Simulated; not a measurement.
# Calculated records

```json
{"subject": "GeN (built on the sites of a database entry of GeP): phonons and vibrational spectra", "lattice_ang": [[-0.0, 2.3634, 2.3634], [2.3634, -0.0, 2.3634], [2.3634, 2.3634, 0.0]], "atoms": [["Ge", 1.0, 0.0, 0.0], ["N", 0.75, 0.75, 0.75]], "method": "DFT PBEsol, scalar-relativistic, plane waves, PAW", "program": "unnamed code", "settings_of_one_run": "cutoff 420 eV, 16×16×16 k-mesh, 4×4×4 q-mesh, Methfessel-Paxton occupations, smearing width 0.15 eV", "cost": "5 runs, 5.7 min in all on 4 threads of Arm Neoverse V1, shared host (the runs of this entry)", "notes": "The structure was built from a prototype and need not be the compound’s stable phase. The program’s warnings: eigensolver not converged and vibrations at or below zero. Where the functional closes the gap at Γ, the partly filled states at that one point of a Γ-centred mesh soften the zone-centre modes by up to a few per cent. With no gap, or one that is small against the smearing, the frequencies hang on the k mesh and the smearing, most of all near Kohn anomalies. The phonon runs are without spin polarisation, although the cell has an odd electron count. A phonon run warned that its eigensolver left some bands unconverged in a pass. The starting cell was built on a prototype and not taken from a measurement, so the phase need not exist. These are harmonic frequencies at zero temperature: anharmonic shifts, linewidths and thermal expansion are left out.", "results": {"space_group_after_relaxation_within_0p01_a": "F-43m", "volume_per_atom": "13.2 Å³", "electronic_character": "no gap on this mesh", "highest_optical_mode_at_the_zone_centre_no_lo_to_term": "340 cm⁻¹", "lowest_optical_zone_centre_mode": "340 cm⁻¹", "lowest_mode_on_the_q_mesh_acoustic_modes_at_gamma_apart": "-388 cm⁻¹", "highest_frequency_on_the_path_or_at_a_solved_wavevector": "367 cm⁻¹", "imaginary_modes_on_the_4x4x4_q_mesh": "yes"}}
```

[Logs are printed without paths, hosts, clocks, repeated set-up lines and the standing remarks that a program may print on its own settings, such as how far it seeks lower states.]

[Hosts, paths, dates, database ids (printed as entryN), source tags and the programs' standing remarks are cut or masked in the printed files.]
